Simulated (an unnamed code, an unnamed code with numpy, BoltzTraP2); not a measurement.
# Band extrema and thermoelectric coefficients of LaSb (invented, started as zincblende), part 2 of 3

How do electrons and holes move in LaSb (invented, started as zincblende)? Find the band edges, their curvature and the transport coefficients against doping.

unnamed code; DFT PBE, scalar-relativistic, plane waves, PAW.

So far, gap on the ground-state mesh (eV): step 2 (a first look on a coarse mesh) 1.17; step 3 (relaxation) 1.34; step 5 (tighter thresholds) 1.34. The relaxed cell has a = 7.282 Å (conventional setting).

## (6) Band mesh and path

Transport needs the bands over the whole zone. They are solved at fixed density on 16×16×16 points, with empty bands.

input.yaml reads:

```yaml
crystal:
  lattice:
    - [0.0, 3.6411331517, 3.6411331517]
    - [3.6411331517, 0.0, 3.6411331517]
    - [3.6411331517, 3.6411331517, 0.0]
  atoms:
    - { symbol: La, position: [0.0, 0.0, 0.0] }
    - { symbol: Sb, position: [0.75, 0.75, 0.75] }
kpoints:
  mp_grid: { grid: [6, 6, 6] }
  band_path:
    path:
      - [[0.0, 0.0, 0.0], [-0.5, -0.5, 0.0], [-0.375, -0.375, 0.25]]
      - [[-0.375, 0.0, 0.375], [0.0, 0.0, 0.0], [0.0, 0.0, 0.5], [-0.5, -0.25, 0.25], [-0.5, -0.5, 0.0]]
    npoints: 8
hamiltonian:
  xc: pbe
scf:
  occupations: { method: gaussian, width: 0.01 }
  n_extra_bands: 8
output:
  eigenvalues: true
  boltztrap: { nscf_kmesh: [16, 16, 16] }
checkpoint:
  read: start.run
  write: ck
  compress: false
  write_wavefunctions: false
  write_every: 100000
```

On the command line:

```
$ dft run input.yaml --threads 2 --pin off --max-ram 5120MiB --backend cpu --events-out ev --progress --plain --runs-dir out
```

Numbers of over 12 decimals in the logs are rounded to 6 here.

Output:

```text
Warning: checkpoint.read: basis.xc_grid differs: saved 2, current 1 (points along each axis for each point of the dense box; where the key is left out runs that use forces, runs that use the stress, dielectric runs by a finite field, finite-displacement phonons, runs of phonons.displacement_patterns under a GGA or a meta-GGA, phonons by method: dfpt, dielectric runs by the response, runs on support functions, runs on [...]
[...]
Crystal: 2 atoms, lattice volume = 96.547 Å³
Basis set: ecut = 420 eV, 1917 PW (Γ)
Bands: 21, of which v1, the nominal top of the filled ones, is band 13 counted from 1 (12 counted from 0)
Symmetry: 24 space group operations
[...]
k-points: 16 of 216 (time reversal used)
[...]
SCF iter   3: F=-12736.051836 eV  HF=-12736.051836 eV  |F-HF|=2.46e-10  |Δ(HF+E_count)|=  7.19e-10  Δρ=6.36e-7  dr2=3.60e-10  ethr=7.88e-12  ⟨swp⟩=1.0  Hψ=784  notcnv=0
SCF 1 converged in 3 iterations: F = -12736.051836 eV  dr2 = 3.60e-10
[...]
NSCF: frozen V_eff on 50 k-points
[...]
SCF converged after 3 iterations
Free energy (F): -12736.051836 eV
[...]
Internal energy: -12736.051836 eV  (E = F + TS)
E sigma→0 (E₀):  -12736.051836 eV
Fermi energy:    6.055177 eV
[...]
--- Band table (eV; the first three rows and the last of 16) ---
  k-point 0: bands = [... 9 lower, -2.4019, 4.4801, 4.4801, 4.4801, 6.9774, 7.5097, 7.5097, 7.5097, ... 4 higher]
  k-point 1: bands = [... 9 lower, -2.2925, 4.2781, 4.5664, 4.5664, 7.2065, 7.4794, 7.4794, 7.4991, ... 4 higher]
  k-point 2: bands = [... 9 lower, -2.0770, 4.1421, 4.7215, 4.7215, 7.3457, 7.4316, 7.4316, 7.4746, ... 4 higher]
  k-point 15: bands = [... 9 lower, -1.8230, 4.0500, 4.8525, 5.3875, 6.7229, 7.4143, 7.4500, 7.5007, ... 4 higher]
```

Elapsed: 12 s, on 2 threads of Arm Neoverse V2, shared host; peak memory 0.42 GiB; 23 s of CPU time.

Electronic bands along the path, in eV, zero at the Fermi level of the run; v1 is the highest filled band, c1 the lowest empty one:

| point | v3 | v2 | v1 | c1 | c2 | c3 | c4 |
| --- | --- | --- | --- | --- | --- | --- | --- |
| Γ | -1.57 | -1.57 | -1.57 | 0.92 | 1.46 | 1.46 | 1.46 |
| halfway | -2.12 | -1.22 | -1.22 | 0.95 | 1.34 | 1.44 | 1.47 |
| X | -2.33 | -0.68 | -0.68 | 0.72 | 1.35 | 1.41 | 1.46 |
| halfway | -2.24 | -0.80 | -0.74 | 0.70 | 1.36 | 1.40 | 1.45 |
| U | -1.99 | -1.10 | -0.87 | 0.70 | 1.38 | 1.39 | 1.45 |
| jump to K | -1.99 | -1.10 | -0.87 | 0.70 | 1.38 | 1.39 | 1.45 |
| halfway | -1.91 | -1.38 | -1.34 | 1.28 | 1.31 | 1.39 | 1.45 |
| Γ | -1.57 | -1.57 | -1.57 | 0.92 | 1.46 | 1.46 | 1.46 |
| halfway | -1.88 | -1.41 | -1.41 | 1.25 | 1.39 | 1.39 | 1.43 |
| L | -1.86 | -1.27 | -1.27 | 1.30 | 1.36 | 1.38 | 1.38 |
| halfway | -1.73 | -1.48 | -1.03 | 1.03 | 1.35 | 1.40 | 1.43 |
| W | -1.66 | -1.60 | -0.66 | 0.65 | 1.36 | 1.39 | 1.44 |
| halfway | -2.15 | -1.00 | -0.67 | 0.68 | 1.36 | 1.40 | 1.45 |
| X | -2.33 | -0.68 | -0.68 | 0.72 | 1.35 | 1.41 | 1.46 |

On this path the gap is direct, 1.31 eV, with the valence top at W and the conduction bottom at W.

## (7) Search between mesh points

An extremum need not lie on a mesh point. Small steps around each candidate give slope and curvature, and a Newton step moves towards the true extremum.

input.yaml, the sections that differ from step 6:

```yaml
kpoints:
  mp_grid: { grid: [6, 6, 6] }
output:
  eigenvalues: true
  eigenstates:
    kpoints:
      - [0.0625, 0.4375, -0.375]
      - [0.0625, 0.464563294, -0.347936706]
      - [0.089563294, 0.4375, -0.347936706]
      - [0.089563294, 0.464563294, -0.375]
      - [0.081636639, 0.456636639, -0.336726723]
      - [0.043363361, 0.456636639, -0.375]
      - [0.081636639, 0.475773277, -0.355863361]
      - [0.043363361, 0.4375, -0.355863361]
      [... 30 more points cut here ...]
# crystal, hamiltonian, scf, checkpoint: as in step 6
```

Output:

```text
[...]
Crystal: 2 atoms, lattice volume = 96.547 Å³
Basis set: ecut = 420 eV, 1917 PW (Γ)
Bands: 21, of which v1, the nominal top of the filled ones, is band 13 counted from 1 (12 counted from 0)
Symmetry: 24 space group operations
[...]
k-points: 16 of 216 (time reversal used)
[...]
SCF iter   3: F=-12736.051836 eV  HF=-12736.051836 eV  |F-HF|=2.46e-10  |Δ(HF+E_count)|=  7.19e-10  Δρ=6.36e-7  dr2=3.60e-10  ethr=7.88e-12  ⟨swp⟩=1.0  Hψ=784  notcnv=0
SCF 1 converged in 3 iterations: F = -12736.051836 eV  dr2 = 3.60e-10
[...]
SCF converged after 3 iterations
Free energy (F): -12736.051836 eV
[...]
Internal energy: -12736.051836 eV  (E = F + TS)
E sigma→0 (E₀):  -12736.051836 eV
Fermi energy:    6.055177 eV
[...]
--- Band table (eV; the first three rows and the last of 16) ---
  k-point 0: bands = [... 9 lower, -2.4019, 4.4801, 4.4801, 4.4801, 6.9774, 7.5097, 7.5097, 7.5097, ... 4 higher]
  k-point 1: bands = [... 9 lower, -2.2925, 4.2781, 4.5664, 4.5664, 7.2065, 7.4794, 7.4794, 7.4991, ... 4 higher]
  k-point 2: bands = [... 9 lower, -2.0770, 4.1421, 4.7215, 4.7215, 7.3457, 7.4316, 7.4316, 7.4746, ... 4 higher]
  k-point 15: bands = [... 9 lower, -1.8230, 4.0500, 4.8525, 5.3875, 6.7229, 7.4143, 7.4500, 7.5007, ... 4 higher]
```

It took 3.9 s on 2 threads; peak memory 0.33 GiB; 7.5 s of CPU time.

## (8) Locating the extrema

input.yaml, the sections that differ from step 7:

```yaml
output:
  eigenvalues: true
  eigenstates:
    kpoints:
      - [0.113976576, 0.460376411, -0.346399835]
      - [0.113976576, 0.469397509, -0.337378737]
      - [0.122997674, 0.460376411, -0.337378737]
      - [0.122997674, 0.469397509, -0.346399835]
      - [0.120355456, 0.466755291, -0.333642076]
      - [0.107597697, 0.466755291, -0.346399835]
      - [0.120355456, 0.47313417, -0.340020956]
      - [0.107597697, 0.460376411, -0.340020956]
      [... 30 more points cut here ...]
# crystal, kpoints, hamiltonian, scf, checkpoint: as in step 7
```

Output:

```text
[...]
Crystal: 2 atoms, lattice volume = 96.547 Å³
Basis set: ecut = 420 eV, 1917 PW (Γ)
Bands: 21, of which v1, the nominal top of the filled ones, is band 13 counted from 1 (12 counted from 0)
Symmetry: 24 space group operations
[...]
k-points: 16 of 216 (time reversal used)
[...]
--- Band table (eV; the first three rows and the last of 16) ---
  k-point 0: bands = [... 9 lower, -2.4019, 4.4801, 4.4801, 4.4801, 6.9774, 7.5097, 7.5097, 7.5097, ... 4 higher]
  k-point 1: bands = [... 9 lower, -2.2925, 4.2781, 4.5664, 4.5664, 7.2065, 7.4794, 7.4794, 7.4991, ... 4 higher]
  k-point 2: bands = [... 9 lower, -2.0770, 4.1421, 4.7215, 4.7215, 7.3457, 7.4316, 7.4316, 7.4746, ... 4 higher]
  k-point 15: bands = [... 9 lower, -1.8230, 4.0500, 4.8525, 5.3875, 6.7229, 7.4143, 7.4500, 7.5007, ... 4 higher]
[key lines of the parts left out:]
SCF converged after 3 iterations
Free energy (F): -12736.051836 eV
Fermi energy:    6.055177 eV
```

Elapsed: 3.8 s, on 2 threads; peak memory 0.33 GiB.

## (9) Curvature at the band edges

Central differences along 13 directions give the curvature at each extremum. Two step lengths are used, which the caption names.

input.yaml, the sections that differ from step 8:

```yaml
output:
  eigenvalues: true
  eigenstates:
    kpoints:
      - [0.25, -0.5, -0.25]
      - [0.25, -0.495363965, -0.245363965]
      - [0.254636035, -0.5, -0.245363965]
      - [0.254636035, -0.495363965, -0.25]
      - [0.253278172, -0.496721828, -0.243443657]
      - [0.246721828, -0.496721828, -0.25]
      - [0.253278172, -0.493443657, -0.246721828]
      - [0.246721828, -0.5, -0.246721828]
      [... 204 more points cut here ...]
# crystal, kpoints, hamiltonian, scf, checkpoint: as in step 8
```

Output:

```text
[...]
Crystal: 2 atoms, lattice volume = 96.547 Å³
Basis set: ecut = 420 eV, 1917 PW (Γ)
Bands: 21, of which v1, the nominal top of the filled ones, is band 13 counted from 1 (12 counted from 0)
Symmetry: 24 space group operations
[...]
k-points: 16 of 216 (time reversal used)
[...]
SCF iter   3: F=-12736.051836 eV  HF=-12736.051836 eV  |F-HF|=2.46e-10  |Δ(HF+E_count)|=  7.19e-10  Δρ=6.36e-7  dr2=3.60e-10  ethr=7.88e-12  ⟨swp⟩=1.0  Hψ=784  notcnv=0
SCF 1 converged in 3 iterations: F = -12736.051836 eV  dr2 = 3.60e-10
[...]
SCF converged after 3 iterations
Free energy (F): -12736.051836 eV
[...]
Internal energy: -12736.051836 eV  (E = F + TS)
E sigma→0 (E₀):  -12736.051836 eV
Fermi energy:    6.055177 eV
[...]
--- Band table (eV; the first three rows and the last of 16) ---
  k-point 0: bands = [... 9 lower, -2.4019, 4.4801, 4.4801, 4.4801, 6.9774, 7.5097, 7.5097, 7.5097, ... 4 higher]
  k-point 1: bands = [... 9 lower, -2.2925, 4.2781, 4.5664, 4.5664, 7.2065, 7.4794, 7.4794, 7.4991, ... 4 higher]
  k-point 2: bands = [... 9 lower, -2.0770, 4.1421, 4.7215, 4.7215, 7.3457, 7.4316, 7.4316, 7.4746, ... 4 higher]
  k-point 15: bands = [... 9 lower, -1.8230, 4.0500, 4.8525, 5.3875, 6.7229, 7.4143, 7.4500, 7.5007, ... 4 higher]
```

Run time: 14 s. Hardware: 2 threads; peak memory 0.47 GiB; 28 s of CPU time.

Numbers from this step:

```yaml
gap: 1.314 eV
least_direct_gap_at_the_extrema: 1.314 eV
```

Principal masses from central differences at 0.008 and 0.03 1/Å; none where several bands meet, where no mass tensor could be fitted or where the gap at the point is too small for a parabola; further search points (duplicates, points on the flank of a listed extremum, points without a mass tensor) are left out. Band extrema:

| band | point | k1 | k2 | k3 | valleys in the zone | degeneracy | E - E_VBM (eV) | direct gap there (eV) | m1 (m_e) | m2 (m_e) | m3 (m_e) | DOS mass of one valley (m_e) | conductivity mass (m_e) | non-parabolicity (1/eV) |
| --- | --- | --- | --- | --- | --- | --- | --- | --- | --- | --- | --- | --- | --- | --- |
| conduction | W | 0.25 | -0.5 | -0.25 | 6 | 1 | 1.314 | 1.314 | 0.823 | 0.823 | 4.57 | 1.46 | 1.13 | - |
| conduction | Γ-X 0.82 | 0 | 0.4083 | 0.4083 | 6 | 1 | 1.361 | 1.488 | 1.24 | 1.24 | 1.51 | 1.33 | 1.32 | - |
| valence | W | 0.25 | -0.5 | -0.25 | 6 | 1 | 0 | 1.314 | 0.661 | 0.661 | 13.9 | 1.82 | 0.969 | - |

Cartesian directions of the cell. Directional masses, by row:

| band | point | branch from the edge | offset from the edge (eV) | m along 100 (m_e) | m along 010 (m_e) | m along 001 (m_e) | m along 110 (m_e) | m along 101 (m_e) | m along 011 (m_e) | m along 111 (m_e) |
| --- | --- | --- | --- | --- | --- | --- | --- | --- | --- | --- |
| conduction | W | 1 | 0 | 0.822 | 4.5 | 0.822 | 1.4 | 0.822 | 1.4 | 1.13 |
| conduction | Γ-X 0.82 | 1 | 0 | 1.51 | 1.24 | 1.24 | 1.37 | 1.37 | 1.24 | 1.32 |
| valence | W | 1 | 0 | 0.661 | 14.2 | 0.661 | 1.26 | 0.661 | 1.26 | 0.968 |

Band alignment, in eV, zero at the valence-band maximum:

|  | energy (eV) |
| --- | --- |
| conduction W | 1.31 |
| conduction general | 1.33 |
| conduction Γ-X 0.82 | 1.36 |
| valence W | 0.00 |

The refined gap is 1.314 eV, 21 meV under the value on the ground-state mesh, which misses an extremum. Spin–orbit coupling is left out, and with these heavy atoms it can move the edges and change the masses.

## (10) Boltzmann transport at constant relaxation time

The bands are interpolated by star functions and summed on a fine mesh. With rigid bands and one relaxation time τ, the Seebeck coefficient is free of τ and the conductivities scale with it.

This step: DFT PBE, scalar-relativistic, plane waves, PAW (unnamed code with numpy post-processing).

This step gave:

```
hole density-of-states mass at 300 K     : 6.65 m_e, all valleys
electron density-of-states mass at 300 K : 7.21 m_e, all valleys; rough where light
gap used                                 : 1.314 eV
```

Rigid bands, constant relaxation time; rows that the mesh does not resolve are left out; x, y and z agree. Transport, by row, the first 40 of 48 rows:

| T (K) | doping (cm^-3, + holes) | mu - E_VBM (eV) | S x (uV/K) | sigma/tau x (1/(Ω m s)) | kappa_e/tau x (W/(m K s)) | S² sigma/tau x (W/(m K² s)) | R_H, B along z (cm³/C) | Lorenz number (1e-8 V²/K²) | conductivity mass (m_e) | minority/majority carriers | mean S with tau ~ 1/DOS (uV/K) |
| --- | --- | --- | --- | --- | --- | --- | --- | --- | --- | --- | --- |
| 300 | -1.00e21 | 1.348 | -155.1 | 1.68e19 | 7.92e13 | 4.05e11 | -0.00387 | 1.57 | 1.67 | 9.70e-24 | -163.3 |
| 300 | -3.00e20 | 1.306 | -253.7 | 5.31e18 | 2.36e13 | 3.42e11 | -0.0133 | 1.48 | 1.59 | 1.60e-22 | -241.4 |
| 300 | -1.00e20 | 1.275 | -346.3 | 1.80e18 | 7.88e12 | 2.16e11 | -0.0405 | 1.46 | 1.57 | 1.70e-21 | -325.5 |
| 300 | -3.00e19 | 1.243 | -449.2 | 5.43e17 | 2.37e12 | 1.10e11 | -0.135 | 1.45 | 1.56 | 1.90e-20 | -425.1 |
| 300 | -1.00e19 | 1.214 | -543.6 | 1.81e17 | 7.90e11 | 5.36e10 | -0.407 | 1.45 | 1.55 | 1.70e-19 | -518.6 |
| 300 | -3.00e18 | 1.183 | -647.2 | 5.45e16 | 2.37e11 | 2.28e10 | -1.36 | 1.45 | 1.55 | 1.90e-18 | -621.9 |
| 300 | -1.00e18 | 1.154 | -741.9 | 1.82e16 | 7.91e10 | 9.99e9 | -4.07 | 1.45 | 1.55 | 1.80e-17 | -716.5 |
| 300 | -1.00e17 | 1.095 | -940.3 | 1.82e15 | 7.91e9 | 1.61e9 | -40.7 | 1.45 | 1.55 | 1.80e-15 | -914.8 |
| 300 | 1.00e17 | 0.2163 | 913.5 | 2.58e15 | 1.12e10 | 2.15e9 | 49.3 | 1.44 | 1.09 | 1.80e-15 | 895.7 |
| 300 | 1.00e18 | 0.1568 | 715.1 | 2.58e16 | 1.12e11 | 1.32e10 | 4.93 | 1.44 | 1.09 | 1.80e-17 | 697.3 |
| 300 | 3.00e18 | 0.1283 | 620.4 | 7.74e16 | 3.35e11 | 2.98e10 | 1.64 | 1.44 | 1.09 | 1.90e-18 | 602.7 |
| 300 | 1.00e19 | 0.0971 | 516.7 | 2.58e17 | 1.12e12 | 6.88e10 | 0.493 | 1.44 | 1.09 | 1.70e-19 | 499.1 |
| 300 | 3.00e19 | 0.0682 | 422.2 | 7.72e17 | 3.36e12 | 1.38e11 | 0.164 | 1.45 | 1.09 | 1.90e-20 | 404.9 |
| 300 | 1.00e20 | 0.0355 | 318.8 | 2.56e18 | 1.13e13 | 2.61e11 | 0.0493 | 1.47 | 1.1 | 1.60e-21 | 302.7 |
| 300 | 3.00e20 | 0.0026 | 225.4 | 7.60e18 | 3.47e13 | 3.86e11 | 0.0165 | 1.52 | 1.11 | 1.50e-22 | 211.8 |
| 300 | 1.00e21 | -0.0455 | 126.6 | 2.43e19 | 1.24e14 | 3.89e11 | 0.00501 | 1.7 | 1.16 | 7.00e-24 | 117.4 |
| 600 | -1.00e21 | 1.317 | -201.3 | 1.58e19 | 1.22e14 | 6.43e11 | -0.00354 | 1.28 | 1.78 | 9.20e-12 | -213.5 |
| 600 | -3.00e20 | 1.243 | -305.8 | 4.85e18 | 3.56e13 | 4.54e11 | -0.0121 | 1.22 | 1.74 | 1.30e-10 | -315.2 |
| 600 | -1.00e20 | 1.183 | -400.7 | 1.63e18 | 1.18e13 | 2.61e11 | -0.0367 | 1.2 | 1.73 | 1.20e-9 | -408.7 |
| 600 | -3.00e19 | 1.12 | -504.5 | 4.89e17 | 3.52e12 | 1.25e11 | -0.123 | 1.2 | 1.73 | 1.40e-8 | -512 |
| 600 | -1.00e19 | 1.063 | -599.1 | 1.63e17 | 1.17e12 | 5.86e10 | -0.368 | 1.2 | 1.73 | 1.20e-7 | -606.5 |
| 600 | -3.00e18 | 1.001 | -702.9 | 4.90e16 | 3.52e11 | 2.42e10 | -1.23 | 1.2 | 1.73 | 1.40e-6 | -710.2 |
| 600 | -1.00e18 | 0.9437 | -797.5 | 1.63e16 | 1.18e11 | 1.04e10 | -3.69 | 1.21 | 1.73 | 1.30e-5 | -804.8 |
| 600 | -1.00e17 | 0.8247 | -991.4 | 1.64e15 | 2.29e10 | 1.61e9 | -36.6 | 2.34 | 1.72 | 0.0012 | -998 |
| 600 | 1.00e17 | 0.4791 | 972.1 | 2.31e15 | 2.62e10 | 2.18e9 | 51.5 | 1.89 | 1.22 | 0.0012 | 958.3 |
| 600 | 1.00e18 | 0.3601 | 776 | 2.30e16 | 1.83e11 | 1.39e10 | 5.17 | 1.32 | 1.22 | 1.30e-5 | 761.9 |
| 600 | 3.00e18 | 0.3032 | 681.3 | 6.92e16 | 5.46e11 | 3.21e10 | 1.72 | 1.32 | 1.22 | 1.40e-6 | 667.2 |
| 600 | 1.00e19 | 0.2409 | 577.6 | 2.30e17 | 1.82e12 | 7.69e10 | 0.517 | 1.32 | 1.22 | 1.20e-7 | 563.5 |
| 600 | 3.00e19 | 0.1837 | 482.9 | 6.91e17 | 5.46e12 | 1.61e11 | 0.172 | 1.32 | 1.22 | 1.40e-8 | 468.9 |
| 600 | 1.00e20 | 0.12 | 379.3 | 2.30e18 | 1.83e13 | 3.30e11 | 0.0517 | 1.33 | 1.23 | 1.20e-9 | 365.4 |
| 600 | 3.00e20 | 0.0592 | 284.9 | 6.82e18 | 5.55e13 | 5.54e11 | 0.0173 | 1.36 | 1.24 | 1.20e-10 | 271.2 |
| 600 | 1.00e21 | -0.0177 | 182.4 | 2.20e19 | 1.91e14 | 7.32e11 | 0.00526 | 1.45 | 1.28 | 8.40e-12 | 169.1 |
| 900 | -1.00e21 | 1.274 | -223 | 1.48e19 | 1.41e14 | 7.37e11 | -0.00334 | 1.05 | 1.9 | 1.30e-7 | -230.8 |
| 900 | -3.00e20 | 1.169 | -328.5 | 4.53e18 | 4.14e13 | 4.89e11 | -0.0114 | 1.02 | 1.87 | 1.70e-6 | -336.4 |
| 900 | -1.00e20 | 1.081 | -423.6 | 1.52e18 | 1.38e13 | 2.72e11 | -0.0344 | 1.01 | 1.86 | 1.60e-5 | -431.4 |
| 900 | -3.00e19 | 0.9861 | -527.2 | 4.56e17 | 4.42e12 | 1.27e11 | -0.115 | 1.08 | 1.85 | 1.80e-4 | -534.8 |
| 900 | -1.00e19 | 0.9007 | -618.3 | 1.52e17 | 2.32e12 | 5.83e10 | -0.342 | 1.69 | 1.85 | 0.0016 | -625.9 |
| 900 | -3.00e18 | 0.8084 | -683.9 | 4.75e16 | 3.47e12 | 2.22e10 | -1.03 | 8.13 | 1.81 | 0.017 | -690.6 |
| 900 | -1.00e18 | 0.732 | -553.3 | 2.02e16 | 7.33e12 | 6.19e9 | -1.42 | 40.3 | - | 0.12 | -556.3 |
| 900 | -1.00e17 | 0.6603 | 31.8 | 1.42e16 | 1.03e13 | 14400000 | 2.32 | 81 | - | 0.78 | 31.5 |

Mean of the diagonal. The Seebeck coefficient by p-type doping:

| p-type doping (cm^-3) | 300 K (μV/K) | 600 K (μV/K) | 900 K (μV/K) |
| --- | --- | --- | --- |
| 1.0e17 | 914 | 972 | 227 |
| 1.0e18 | 715 | 776 | 651 |
| 3.0e18 | 620 | 681 | 692 |
| 1.0e19 | 517 | 578 | 609 |
| 3.0e19 | 422 | 483 | 516 |
| 1.0e20 | 319 | 379 | 413 |
| 3.0e20 | 225 | 285 | 318 |
| 1.0e21 | 127 | 182 | 215 |

The density of states has structure finer than the step of the table below, so its rows give means over 0.2 eV, whole bins alone (the curve runs from -1.5 to 2.8 eV). Peaks (eV: height): -0.68: 10.3, 2.02: 52.0, 2.06: 62.6, 2.10: 54.2, 2.18: 73.2.

Density of states against energy, zero at the valence-band maximum; means over each step:

energy (eV), density of states (states/eV/cell) and a bar:
```
     -1.4        2.5 ##
     -1.2        5.1 #####
     -1.0        1.6 ##
     -0.8        4.9 #####
     -0.6        7.0 #######
     -0.4        4.0 ####
     -0.2        2.9 ###
      0.0        1.1 #
      0.2        0.0 
      0.4        0.0 
      0.6        0.0 
      0.8        0.0 
      1.0        0.0 
      1.2        0.0 
      1.4        2.6 ###
      1.6        2.4 ##
      1.8        3.6 ####
      2.0       25.1 #########################
      2.2       30.2 ##############################
      2.4        0.0
```

Settings: bands on 16×16×16 points, 940 star functions (5 a point), sums on 99×99×99; no shift of the gap.

The thermal density-of-states mass of electrons, 7.2 mₑ, differs from 4.8 mₑ from the curvature and the valley count: further valleys within a few kT add their states.

(Part 2 of 3 ends here.)

[Launcher and loader lines and one remark on files are left out of these logs.]

[Logs are printed without paths, hosts, clocks, repeated set-up lines and the standing remarks that a program may print on its own settings, such as how far it seeks lower states.]

[Hosts, paths, dates, database ids (printed as entryN), source tags and the programs' standing remarks are cut or masked in the printed files.]
